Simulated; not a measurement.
## Gaps and decay in GaN/AlN stacks

How do the layer thicknesses change the gap of GaN/AlN? The crystals are GaN zinc blende(001) and AlN zinc blende(001), on a common net of side 3.164 Å (-1.7 % and +1.7 % against typed lattice constants near PBE's). Layer spacings come from each crystal relaxed along the normal on that net, and the joins take bond lengths estimated from both crystals. The stacks are then relaxed. The first steps treat the bulk crystals alone. LDA has lattice constants of its own, so the true strain differs.

Calculated with an electronic-structure code; LDA DFT, plane waves, PAW files, in the first sound run; inputs show where later runs differ.

This is a report of a sequence of runs, with most program output left out.

### Step 1. The structure

Symmetry: I-4m2, No. 119, tetragonal system. Conventional cell: a = 3.164 Å, b = 3.164 Å, c = 4.603 Å, α = 90.00°, β = 90.00°, γ = 90.00°. Nearest to Ga lie 4 N at 1.96 Å. Nearest to N lie 4 Ga at 1.96 Å. Farther neighbours and most contacts between anions are not listed.

### Step 2. Relaxing along the normal, strain -0.0166, crystal GaN zinc blende(001)

The crystal is held to the common net and relaxed along the normal.

File input.yaml:

```yaml
crystal:
  lattice:
    - [3.164, 0.0, 0.0]
    - [0.0, 3.164, 0.0]
    - [0.0, 0.0, 4.6027998021]
  atoms:
    - { symbol: Ga, position: [0.0, 0.0, 0.0] }
    - { symbol: "N", position: [0.5, 0.0, 0.25] }
    - { symbol: Ga, position: [0.5, 0.5, 0.5] }
    - { symbol: "N", position: [0.0, 0.5, 0.75] }
kpoints:
  mp_grid: { grid: [8, 8, 6] }
scf:
  occupations: { method: fixed }
  max_iter: 120
hamiltonian:
  xc: lda
output: {}
relax:
  f_tol: 0.01
  max_steps: 40
  cell: { fix: [a, b, angles] }
```

On the command line:

```console
$ dft run input.yaml --threads 4 --pin off --max-ram 10240MiB --backend cpu --events-out ev --progress --plain --runs-dir out
```

Elapsed: 2.9 s, on 4 threads of AMD EPYC 9R45, shared host; peak memory 0.45 GiB; 10 s of CPU time.

Step by step:

```
step  energy less that of the first step (eV)  largest force component (eV/Å)  pressure (GPa)  volume (Å³)
   1                                   0.0000                          0.0000           -7.66        46.08
   2                                  -0.0519                          0.0000           -3.23        44.98
   3                                  -0.0603                          0.0000           -0.74        44.42
   4                                  -0.0602                          0.0000           -0.80        44.43
  5*                                  -0.0550                          0.0000           -0.97        44.43
   6                                  -0.0552                          0.0000           -0.78        44.39
  7*                                  -0.0551                          0.0000           -0.78        44.39
```

Relaxation steps marked * repeat the geometry before them on a plane-wave basis chosen anew for their cell, so energy and pressure can jump there.

Forces are held to the 16 operations that the run works with; a distortion that breaks them can't arise in this run.

```
conventional cell, symmetrised  before  after  change
                         a (Å)   3.164  3.164  +0.0 %
                         b (Å)   3.164  3.164  +0.0 %
                         c (Å)   4.603  4.434  -3.7 %
              volume (Å³/atom)   11.52  11.10  -3.7 %
```

The relaxed structure:

```cif
data_structure
_symmetry_space_group_name_H-M 'P 1'
_symmetry_Int_Tables_number 1
_cell_length_a 3.1640
_cell_length_b 3.1640
_cell_length_c 4.4341
_cell_angle_alpha 90.000
_cell_angle_beta 90.000
_cell_angle_gamma 90.000
_cell_volume 44.39
loop_
_atom_site_label
_atom_site_type_symbol
_atom_site_fract_x
_atom_site_fract_y
_atom_site_fract_z
_atom_site_occupancy
Ga1 Ga 0.00000 0.00000 0.00000 1
N2 N 0.50000 0.00000 0.25000 1
Ga3 Ga 0.50000 0.50000 0.50000 1
N4 N 0.00000 0.50000 0.75000 1
```

Numbers from this step:

```
free energy  : -8164.1653 eV
Fermi energy : 9.786 eV
pressure     : -0.7779 GPa
```

### Step 3. Band edges, strain -0.0166, crystal GaN zinc blende(001)

The band edges of this cell are searched, off the mesh as well.

Changes to input.yaml since step 2:

```diff
@@ -4,3 +4,3 @@
     - [0.0, 3.164, 0.0]
-    - [0.0, 0.0, 4.6027998021]
+    - [0.0, 0.0, 4.434134451]
   atoms:
@@ -12,2 +12,3 @@
   mp_grid: { grid: [8, 8, 6] }
+  band_path: { path: [VBM, CBM], npoints: 24 }
 scf:
@@ -17,6 +18,7 @@
   xc: lda
-output: {}
-relax:
-  f_tol: 0.01
-  max_steps: 40
-  cell: { fix: [a, b, angles] }
+output:
+  eigenvalues: true
+checkpoint:
+  write: GaN.run
+  compress: false
+  write_wavefunctions: false
```

Elapsed: 1.3 s, on 4 threads; peak memory 0.43 GiB; 4.4 s of CPU time.

This step gave:

```
gap on the k-mesh   : 1.902 eV
gap on path         : 1.902 eV, by band count; negative where bands overlap
edge places on path : 0, 0 1/A along the path
```

Levels at VBM (eV): -6.30, -2.92, -2.92, -0.04, -0.04, 0.00, 1.90, 3.20, 6.53.

The searched edges give 1.90 eV, as on the mesh.

### Step 4. Relaxing along the normal, strain 0.0169, crystal AlN zinc blende(001)

System of this step: AlN. It takes space group I-4m2 (No. 119, tetragonal). The conventional cell has a = 3.164 Å, b = 3.164 Å, c = 4.348 Å, α = 90.00°, β = 90.00°, γ = 90.00°. Nearest to Al lie 4 N at 1.92 Å. Nearest to N lie 4 Al at 1.92 Å. Farther neighbours and most contacts between anions are not listed.

File input.yaml:

```yaml
crystal:
  lattice:
    - [3.164, 0.0, 0.0]
    - [0.0, 3.164, 0.0]
    - [0.0, 0.0, 4.3477998021]
  atoms:
    - { symbol: Al, position: [0.0, 0.0, 0.0] }
    - { symbol: "N", position: [0.5, 0.0, 0.25] }
    - { symbol: Al, position: [0.5, 0.5, 0.5] }
    - { symbol: "N", position: [0.0, 0.5, 0.75] }
kpoints:
  mp_grid: { grid: [8, 8, 6] }
scf:
  occupations: { method: fixed }
  max_iter: 120
hamiltonian:
  xc: lda
output: {}
relax:
  f_tol: 0.01
  max_steps: 40
  cell: { fix: [a, b, angles] }
```

Wall time 1.5 s (4 threads); peak memory 0.4 GiB; 5 s of CPU time.

Relaxation path:

```
step  energy less that of the first step (eV)  largest force component (eV/Å)  pressure (GPa)  volume (Å³)
   1                                   0.0000                          0.0000          -11.49        43.53
   2                                  -0.0386                          0.0000           -8.11        42.67
   3                                  -0.0511                          0.0000           -5.02        41.94
  4*                                  -0.0463                          0.0000           -5.22        41.94
   5                                  -0.0466                          0.0000           -4.96        41.88
  6*                                  -0.0464                          0.0000           -4.96        41.88
```

Relaxation steps marked * repeat the geometry before them on a plane-wave basis chosen anew for their cell, so energy and pressure can jump there.

Forces are held to the 16 operations that the run works with; a distortion that breaks them can't arise in this run.

```
conventional cell, symmetrised  before  after  change
                         a (Å)   3.164  3.164  +0.0 %
                         b (Å)   3.164  3.164  +0.0 %
                         c (Å)   4.348  4.184  -3.8 %
              volume (Å³/atom)   10.88  10.47  -3.8 %
```

Final coordinates:

```xyz
4
Lattice="3.1640 0.0000 0.0000 0.0000 3.1640 0.0000 0.0000 0.0000 4.1838" Properties=species:S:1:pos:R:3 pbc="T T T"
Al    0.0000    0.0000    0.0000
N     1.5820    0.0000    1.0459
Al    1.5820    1.5820    2.0919
N     0.0000    1.5820    3.1378
```

This step gave:

- free energy: -1779.5631 eV
- Fermi energy: 6.806 eV
- pressure: -4.964 GPa

### Step 5. The bulk crystal and its band edges, strain 0.0169, crystal AlN zinc blende(001)

The band edges of the next crystal.

Changes to input.yaml since step 4:

```diff
@@ -4,3 +4,3 @@
     - [0.0, 3.164, 0.0]
-    - [0.0, 0.0, 4.3477998021]
+    - [0.0, 0.0, 4.1837539418]
   atoms:
@@ -12,2 +12,3 @@
   mp_grid: { grid: [8, 8, 6] }
+  band_path: { path: [VBM, CBM], npoints: 24 }
 scf:
@@ -17,6 +18,7 @@
   xc: lda
-output: {}
-relax:
-  f_tol: 0.01
-  max_steps: 40
-  cell: { fix: [a, b, angles] }
+output:
+  eigenvalues: true
+checkpoint:
+  write: AlN.run
+  compress: false
+  write_wavefunctions: false
```

Wall time 0.82 s (4 threads); peak memory 0.38 GiB.

This step gave:

```
gap on the k-mesh : 2.906 eV
gap on path       : 2.906 eV, by band count; negative where bands overlap
```

Levels at VBM (eV): -4.67, -2.31, -2.31, -0.24, -0.24, 0.00, 2.91, 4.00, 7.52.

The searched edges give 2.91 eV, as on the mesh.

### Step 6. Relaxing the interfaces, stack GaN 2 / AlN 2, atomic layers of each crystal 2×2

System of this step: GaN (2) / AlN (2). The cell holds 4 atoms: 1 Ga, 2 N and 1 Al. Cell: a = 3.164 Å, b = 3.164 Å, c = 4.310 Å, α = 90.0°, β = 90.0°, γ = 90.0°. Regions: 0: GaN, 2 atoms (1 Ga and 1 N); 1: AlN, 2 atoms (1 Al and 1 N). The structure's axis is c.

The stack is relaxed at a fixed cell, since the spacings at the joins were only estimated. The total length stays as laid.

File input.yaml:

```yaml
crystal:
  lattice:
    - [3.164, 0.0, 0.0]
    - [0.0, 3.164, 0.0]
    - [0.0, 0.0, 4.3095153978]
  atoms:
    - { symbol: Ga, position: [0.0, 0.0, 0.0] }
    - { symbol: "N", position: [0.5, 0.0, 0.2572292962] }
    - { symbol: Al, position: [0.5, 0.5, 0.5052014072] }
    - { symbol: "N", position: [0.0, 0.5, 0.7479058389] }
kpoints:
  mp_grid: { grid: [8, 8, 6] }
scf:
  occupations: { method: fixed }
  max_iter: 120
hamiltonian:
  xc: lda
output:
  eigenvalues: false
  forces: true
relax:
  f_tol: 0.02
  max_steps: 40
```

The job ended after 1.8 s (4 threads; peak memory 0.46 GiB).

The steps of the relaxation:

```
step  energy less that of the first step (eV)  largest force component (eV/Å)
   1                                   0.0000                          0.6029
   2                                  -0.0149                          0.2877
   3                                  -0.0188                          0.0051
   4                                  -0.0188                          0.0051
```

The run keeps the 4 symmetry operations that it works with, so distortions that break them were not tested.

The atoms that moved most (Å):

```
atom     dx     dy      dz  length
  N2  0.000  0.000   0.025   0.025
  N4  0.000  0.000  -0.025   0.025
 Al3  0.000  0.000  -0.011   0.011
 Ga1  0.000  0.000   0.011   0.011
```

Final coordinates:

```cif
data_structure
_symmetry_space_group_name_H-M 'P 1'
_symmetry_Int_Tables_number 1
_cell_length_a 3.1640
_cell_length_b 3.1640
_cell_length_c 4.3095
_cell_angle_alpha 90.000
_cell_angle_beta 90.000
_cell_angle_gamma 90.000
_cell_volume 43.14
loop_
_atom_site_label
_atom_site_type_symbol
_atom_site_fract_x
_atom_site_fract_y
_atom_site_fract_z
_atom_site_occupancy
Ga1 Ga 0.00000 0.00000 0.00256 1
N2 N 0.50000 0.00000 0.26305 1
Al3 Al 0.50000 0.50000 0.50262 1
N4 N 0.00000 0.50000 0.74211 1
```

Numbers from this step:

```yaml
free_energy: -4971.8744 eV
fermi_energy: 8.195 eV
```

The largest force component on a free atom ends at 0.0051 eV/Å.

### Step 7. Band edges of the superlattice, atomic layers of each crystal 2×2, k-mesh 8×8×6

The band edges of this cell are searched, off the mesh as well. The next step's energy window follows from its gap.

File input.yaml:

```yaml
crystal:
  lattice:
    - [3.164, 0.0, 0.0]
    - [0.0, 3.164, 0.0]
    - [0.0, 0.0, 4.3095153978]
  atoms:
    - { symbol: Ga, position: [0.0, 0.0, 0.0025583154] }
    - { symbol: "N", position: [0.5, 0.0, 0.2630480991] }
    - { symbol: Al, position: [0.5, 0.5, 0.5026223862] }
    - { symbol: "N", position: [0.0, 0.5, 0.7421077415] }
kpoints:
  mp_grid: { grid: [8, 8, 6] }
  band_path: { path: [VBM, CBM], npoints: 24 }
scf:
  occupations: { method: fixed }
  max_iter: 120
hamiltonian:
  xc: lda
output:
  eigenvalues: true
  write_potential: true
  write_density: true
  volumetric_format: npy
  elf: true
```

The job ended after 1.8 s (4 threads; peak memory 0.45 GiB; 6.4 s of CPU time).

Numbers from this step:

| Quantity | Value |
| --- | --- |
| gap on the k-mesh | 2.986 eV |
| gap on path | 2.986 eV, by band count; negative where bands overlap |

Levels at VBM (eV): -5.34, -2.50, -2.50, -0.10, 0.00, 0.00, 2.99, 3.44, 7.19.

ELF in the ca plane at fractional y = 0.000, with atoms of Ga and N within 0.2 Å of it. It is the smooth field of the valence electrons, not physical close to the nuclei.

Values, 10 rows by 14 columns, each cell a mean:
```
0.03 0.06 0.19 0.23 0.22 0.14 0.06 0.03 0.04 0.08 0.15 0.20 0.15 0.05
0.12 0.18 0.33 0.48 0.52 0.40 0.24 0.08 0.05 0.07 0.13 0.19 0.22 0.16
0.26 0.42 0.68 0.78 0.75 0.69 0.55 0.27 0.10 0.06 0.09 0.14 0.19 0.22
0.43 0.69 0.78 0.59 0.56 0.75 0.75 0.52 0.23 0.07 0.06 0.08 0.13 0.21
0.54 0.75 0.66 0.21 0.20 0.70 0.81 0.63 0.32 0.10 0.05 0.05 0.10 0.22
0.49 0.73 0.75 0.45 0.42 0.74 0.79 0.57 0.27 0.08 0.05 0.07 0.12 0.21
0.31 0.54 0.77 0.77 0.73 0.73 0.65 0.37 0.14 0.06 0.08 0.12 0.17 0.21
0.18 0.26 0.45 0.63 0.65 0.53 0.36 0.13 0.06 0.06 0.12 0.17 0.22 0.21
0.05 0.09 0.22 0.29 0.31 0.21 0.11 0.04 0.04 0.08 0.14 0.20 0.18 0.08
0.18 0.04 0.16 0.19 0.15 0.07 0.03 0.02 0.03 0.08 0.15 0.20 0.12 0.03
```
Columns run along c (4.3 Å), rows up along a (3.2 Å). Atoms in or near the plane, at fractional coordinates: Ga at (0.00, 0.00), N at (0.26, 0.50).

Electrostatic potential energy in the ca plane at fractional y = 0.000, with atoms of Ga and N within 0.2 Å of it. With pseudopotentials it is smooth inside the atoms' cores, unlike the true potential.

Ten even steps from '_' (-41 eV) to '@' (13 eV), each cell a mean:
```
++++++##@@@@@@@@@@@@@@##++++
++++**%%@@@@@@@@@@@@@@%%**++
**####**##%%@@@@@@@@@@@@%%##
@@%%==....++%%@@@@@@@@@@@@@@
@@%%::____::%%@@@@@@@@@@@@@@
@@%%--____--%%@@@@@@@@@@@@@@
##%%**====##@@@@@@@@@@@@%%%%
++++##%%@@@@@@@@@@@@@@%%**++
++++++%%@@@@@@@@@@@@@@##++++
++++++##@@@@@@@@@@@@@@**++++
```
Columns run along c (4.3 Å; values clipped at the 3rd and 97th percentile), rows up along a (3.2 Å). Atoms in or near the plane, at fractional coordinates: Ga at (0.00, 0.00), N at (0.26, 0.50).

Valence density in the ca plane at fractional y = 0.000, with atoms of Ga and N within 0.2 Å of it. It is the smooth field of the valence electrons, not physical close to the nuclei.

Values in e/Å³, 10 rows by 14 columns, each cell a mean:
```
22  9  1  0  0  0  0  0  0  0  0  0  2 12
 4  2  1  1  0  0  0  0  0  0  0  0  1  2
 1  1  1  1  1  1  0  0  0  0  0  0  0  0
 0  1  2  3  3  2  1  0  0  0  0  0  0  0
 0  1  2  3  4  2  1  0  0  0  0  0  0  0
 0  1  2  3  3  2  1  0  0  0  0  0  0  0
 0  1  1  2  2  1  0  0  0  0  0  0  0  0
 1  1  1  1  1  0  0  0  0  0  0  0  0  1
13  5  1  0  0  0  0  0  0  0  0  0  2  7
40 15  1  0  0  0  0  0  0  0  0  0  3 21
```
Columns run along c (4.3 Å), rows up along a (3.2 Å). Atoms in or near the plane, at fractional coordinates: Ga at (0.00, 0.00), N at (0.26, 0.50).

The searched edges give 2.99 eV, as on the mesh.

(Part 1 of 3 ends here.)

[Logs are printed without paths, hosts, clocks, repeated set-up lines and the standing remarks that a program may print on its own settings, such as how far it seeks lower states.]

[Hosts, paths, dates, database ids (printed as entryN), source tags and the programs' standing remarks are cut or masked in the printed files.]
